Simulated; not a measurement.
Computed results, one entry a study.

```xyz
3
Lattice="4.660 0.000 0.000 -2.330 4.036 0.000 0.000 0.000 4.657" Properties=species:S:1:pos:R:3 pbc="T T T" subject="BaAgGe in the AlB2 type: phonon-mediated transition temperature" method="DFT PBE, scalar-relativistic, plane waves, PAW; PAW set soft_1" program="unnamed code" settings_of_one_run="cutoff 420 eV, 6×6×6 k-mesh, Methfessel-Paxton occupations, smearing width 0.2 eV, 12×12×8 scattering mesh, 3×3×2 q-mesh, PAW set soft 1" cost="9 runs, 36 min in all on 4 threads of Arm Neoverse V1, shared host (the runs of this entry)" notes="The structure was built from a prototype and need not be the compound’s stable phase. The program’s warnings: eigensolver not converged. The resistivity is not converged: the component that moves most changes by 34 % between the two finest meshes at 300 K. The structure is a hand-built model. By the run’s own test λ is not converged in the fine mesh: it moves by 21 % between the two finest, and by up to 28 % in the other runs. The run’s transport test calls it not converged in the mesh; ρ(300 K) moves by 34 % in the component that moves most. In 3 of the runs shown, the last among them, the self-energy step met imaginary modes and the program fell back to plain Fourier phonons, a sign of a lattice near an instability that the q mesh may not hold. The compound is a prototype filled by a generator; whether it can be made, and whether it orders so, was not tested. μ* is a typed number, phonons are harmonic, and spin fluctuations are left out; at μ* = 0.13 McMillan’s formula turns 1 % in λ into about 2.2 % in Tc." meshes="q 3×3×2, k 6×6×6, scattering 12×12×8" coupling_constant_lambda="0.853" log_mean_phonon_energy_omega_log="8.41 meV" allen_dynes_tc_at_mu_star_0p1="5.45 K" allen_dynes_tc_at_mu_star_0p13="4.47 K" anisotropic_eliashberg_tc_at_mu_star_0p1="5.57 K" anisotropic_eliashberg_tc_at_mu_star_0p13="4.59 K"
Ba    0.000    0.000    0.000
Ge    0.000    2.691    2.328
Ag    2.330    1.345    2.328
```

[Logs are printed without paths, hosts, clocks, repeated set-up lines and the standing remarks that a program may print on its own settings, such as how far it seeks lower states.]

[Hosts, paths, dates, database ids (printed as entryN), source tags and the programs' standing remarks are cut or masked in the printed files.]
